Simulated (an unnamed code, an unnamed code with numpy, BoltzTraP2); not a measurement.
# Strain and the band edges of CsH (invented, h-BN type), part 2 of 2

Wanted: volume and shear deformation potentials of CsH (invented, h-BN type), with elastic constants from the same runs. The cell was relaxed beforehand at this level; its volume lies 19.2 % under that of the starting entry.

unnamed code; DFT LDA, scalar-relativistic, plane waves, PAW.

So far. Step 5 (Strained cell: uniform, -0.5 %): The pressure is 0.15 GPa. Step 5 (Strained cell: uniform, -0.5 %): The run ends at a pressure of 0.15 GPa.

### Step 8. Strained cell: along z, +0.5 %

A stretch along z gives the potentials and stresses for that axis.

The cell differs from the one that the last finished run ended in (a 5.069 → 5.095 Å, c 6.080 → 6.110 Å; other edges change by under 0.2 %).

input.yaml reads:

```yaml
crystal:
  lattice:
    - [5.0945864297, -3.097e-07, 0.0]
    - [-2.5472929466, 4.4120414248, 0.0]
    - [0.0, 0.0, 6.1104397139]
  atoms:
    - { symbol: Cs, position: [0.3333333333, 0.6666666667, 0.25] }
    - { symbol: Cs, position: [0.6666666667, 0.3333333333, 0.75] }
    - { symbol: H, position: [0.6666666667, 0.3333333333, 0.25] }
    - { symbol: H, position: [0.3333333333, 0.6666666667, 0.75] }
kpoints:
  mp_grid: { grid: [6, 6, 4] }
hamiltonian:
  xc: lda
scf:
  occupations: { method: gaussian, width: 0.01 }
  n_extra_bands: 8
output:
  forces: true
  stress: true
  eigenvalues: true
  eigenstates:
    kpoints:
      - [-0.337599246, 0.337599246, -0.364091684]
      - [-0.337599246, 0.337599246, 0.364091684]
      - [0.0, -0.337599246, -0.364091684]
      - [0.0, -0.337599246, 0.364091684]
      - [-0.337599246, 0.0, -0.364091684]
      - [-0.337599246, 0.0, 0.364091684]
      - [0.333333333, 0.333333333, 0.5]
  write_potential: true
  volumetric_format: npy
```

Started as:

```console
> dft run input.yaml --threads 2 --pin off --max-ram 5120MiB --backend cpu --events-out ev --progress --plain --runs-dir out
```

Numbers of over 12 decimals in the logs are rounded to 6 here.

The program printed:

```text
[...]
Crystal: 4 atoms, lattice volume = 137.348 Å³
Basis set: ecut = 420 eV, 2703 PW (Γ)
Bands: 18, of which v1, the nominal top of the filled ones, is band 10 counted from 1 (9 counted from 0)
Symmetry: 24 space group operations
[...]
k-points: 21 of 144
[...]
k-point 0: bands = [... 6 lower, -5.1023, -4.8812, 1.0088, 1.5396, 6.6224, 6.8865, 6.8865, 7.7973, ... 4 higher]
  k-point 1: bands = [... 6 lower, -5.1475, -5.0758, 1.3763, 1.7427, 6.6024, 6.6024, 6.7106, 7.2411, ... 4 higher]
  k-point 2: bands = [... 6 lower, -5.2555, -5.2555, 1.8848, 1.8848, 6.6574, 6.6574, 6.6575, 6.6575, ... 4 higher]
  k-point 20: bands = [... 6 lower, -4.9594, -4.9594, 2.6695, 2.6695, 5.9307, 5.9307, 6.0538, 6.0538, ... 4 higher]
[key lines of the parts left out:]
SCF converged after 6 iterations
Free energy (F): -11041.650762 eV
Fermi energy:    3.954519 eV
P = ⅓ Tr σ = -0.0476 GPa (-0.476 kbar)
```

Run time: 2.4 s. Hardware: 2 threads of Arm Neoverse V1, shared host; peak memory 0.36 GiB.

From the run's Fermi level; bands 1 to 10 are filled. Levels at the listed points:

```
     k1       k2       k3  band 8 (eV)  band 9 (eV)  band 10 (eV)  band 11 (eV)  band 12 (eV)  band 13 (eV)
-0.3376   0.3376  -0.3641       -8.941       -1.706        -1.615         1.269         1.581         3.308
-0.3376   0.3376   0.3641       -8.941       -1.706        -1.615         1.269         1.581         3.308
      0  -0.3376  -0.3641       -8.941       -1.706        -1.615         1.269         1.581         3.308
      0  -0.3376   0.3641       -8.941       -1.706        -1.615         1.269         1.581         3.308
-0.3376        0  -0.3641       -8.941       -1.706        -1.615         1.269         1.581         3.308
-0.3376        0   0.3641       -8.941       -1.706        -1.615         1.269         1.581         3.308
 0.3333   0.3333      0.5       -8.914       -1.285        -1.285         1.976         1.976         2.099
```

At this level the gap is 2.57 eV on the k-mesh of the self-consistent run, which can miss the band edges.

### Step 9. Strained cell: along z, -0.5 %

The opposite sign, so that central differences cancel the even orders.

The cell differs from the one that the last finished run ended in (c 6.110 → 6.050 Å).

Edit input.yaml of step 8 so:

```diff
@@ -4,3 +4,3 @@
     - [-2.5472929466, 4.4120414248, 0.0]
-    - [0.0, 0.0, 6.1104397139]
+    - [0.0, 0.0, 6.0496393188]
   atoms:
```

The program printed:

```text
[...]
Crystal: 4 atoms, lattice volume = 135.981 Å³
Basis set: ecut = 420 eV, 2691 PW (Γ)
Bands: 18, of which v1, the nominal top of the filled ones, is band 10 counted from 1 (9 counted from 0)
Symmetry: 24 space group operations
[...]
k-points: 21 of 144
[...]
k-point 0: bands = [... 6 lower, -5.0234, -4.7906, 1.0658, 1.5828, 6.6655, 6.9380, 6.9380, 7.8565, ... 4 higher]
  k-point 1: bands = [... 6 lower, -5.0711, -4.9943, 1.4509, 1.8044, 6.6419, 6.6419, 6.7705, 7.2979, ... 4 higher]
  k-point 2: bands = [... 6 lower, -5.1851, -5.1851, 1.9749, 1.9749, 6.6972, 6.6972, 6.6972, 6.6972, ... 4 higher]
  k-point 20: bands = [... 6 lower, -4.8683, -4.8683, 2.7529, 2.7529, 6.0007, 6.0007, 6.1408, 6.1408, ... 4 higher]
[key lines of the parts left out:]
SCF converged after 6 iterations
Free energy (F): -11041.650769 eV
Fermi energy:    4.025191 eV
P = ⅓ Tr σ = 0.0579 GPa (0.579 kbar)
```

The job ended after 2.4 s (2 threads; peak memory 0.36 GiB).

From the run's Fermi level; bands 1 to 10 are filled. Levels at the listed points:

```
     k1       k2       k3  band 8 (eV)  band 9 (eV)  band 10 (eV)  band 11 (eV)  band 12 (eV)  band 13 (eV)
-0.3376   0.3376  -0.3641       -8.922       -1.696        -1.611          1.26         1.586         3.287
-0.3376   0.3376   0.3641       -8.922       -1.696        -1.611          1.26         1.586         3.287
      0  -0.3376  -0.3641       -8.922       -1.696        -1.611          1.26         1.586         3.287
      0  -0.3376   0.3641       -8.922       -1.696        -1.611          1.26         1.586         3.287
-0.3376        0  -0.3641       -8.922       -1.696        -1.611          1.26         1.586         3.287
-0.3376        0   0.3641       -8.922       -1.696        -1.611          1.26         1.586         3.287
 0.3333   0.3333      0.5       -8.893       -1.272        -1.272         1.976         1.976         2.116
```

The run ends at a pressure of 0.06 GPa.

### Step 10. Deformation potentials

Levels of different cells share no zero. Differences between bands need none; single edges are taken against the potential at the nuclei and a deep semicore band.

This step: DFT LDA, scalar-relativistic, plane waves, PAW (unnamed code with numpy post-processing).

Numbers from this step:

| Property | Result |
| --- | --- |
| conduction volume potential | 0.847 eV, from the deepest semicore band |
| valence volume potential | -0.036 eV, from the deepest semicore band |
| longitudinal constants | 12.7, 12.7, 28.8 GPa, along x, y and z of the run's Cartesian frame, ions relaxed |
| modulus for uniform scaling (Voigt) | 9.2 GPa |
| bulk modulus | 9.1 GPa |
| volume deformation potential of the gap | 0.883 eV, dE_gap/dlnV |
| pressure coefficient of the gap | -85.8 meV/GPa |

Central differences at +-0.005; hydro per unit volume strain; mean over a degenerate set; potential at the nuclei: smooth potential under a Gaussian of 0.2 Å, mean over atoms; neither reference gives absolute potentials. Deformation, by row:

```
strain        band          point  kx (Å⁻¹)  ky (Å⁻¹)  kz (Å⁻¹)  dE/d(strain), from the electrostatic potential at the nuclei (eV)  the same from the deepest semicore band (eV)  lowest branch less the mean (eV)  highest branch less the mean (eV)
 hydro  conduction  (0,0.34,0.36)    -0.416      0.24    -0.376                                                              0.945                                         0.847                                 -                                  -
 hydro     valence              H    -0.822         0    -0.517                                                              0.062                                        -0.036                                 0                                  0
    xx  conduction  (0,0.34,0.36)    -0.416      0.24    -0.376                                                              0.233                                         0.245                                 -                                  -
    xx  conduction  (0,0.34,0.36)         0    -0.481    -0.376                                                              1.549                                         1.561                                 -                                  -
    xx     valence              H    -0.822         0    -0.517                                                              0.423                                         0.435                                 0                                  0
    zz  conduction  (0,0.34,0.36)    -0.416      0.24    -0.376                                                              1.495                                         1.178                                 -                                  -
    zz     valence              H    -0.822         0    -0.517                                                             -0.658                                        -0.974                                 0                                  0
```

One per cent more volume, by uniform scaling, moves the gap of 2.54 eV by +9 meV.

### Step 11. Results

```json
{
  "conduction volume potential": "0.847 eV, from the deepest semicore band",
  "valence volume potential": "-0.036 eV, from the deepest semicore band",
  "longitudinal constants": "12.7, 12.7, 28.8 GPa, along x, y and z of the run's Cartesian frame, ions relaxed",
  "modulus for uniform scaling (Voigt)": "9.2 GPa",
  "bulk modulus": "9.1 GPa",
  "volume deformation potential of the gap": "0.883 eV, dE_gap/dlnV",
  "pressure coefficient of the gap": "-85.8 meV/GPa"
}
```

In words: The gap changes by 0.88 eV per unit of uniform volume strain, and by -86 meV per GPa of hydrostatic pressure. Uniform shrinking of the cell narrows the gap. Pressure strains the axes unevenly, so the pressure coefficient follows from the strain along each axis and is not the volume potential over the bulk modulus. Differences between bands need no reference. Shifts of a single edge depend on the reference, and neither one used here is absolute. Spin–orbit coupling is left out, which can shift and split bands of the heavier elements. The structure was built on a prototype and is not known to exist; its stability against other structures was not tested. Below cubic symmetry pressure strains the axes unequally, so the pressure coefficient is built from the potentials along the axes and differs from −a/B.

[Launcher and loader lines and one remark on files are left out of these logs.]

[Logs are printed without paths, hosts, clocks, repeated set-up lines and the standing remarks that a program may print on its own settings, such as how far it seeks lower states.]

[Hosts, paths, dates, database ids (printed as entryN), source tags and the programs' standing remarks are cut or masked in the printed files.]
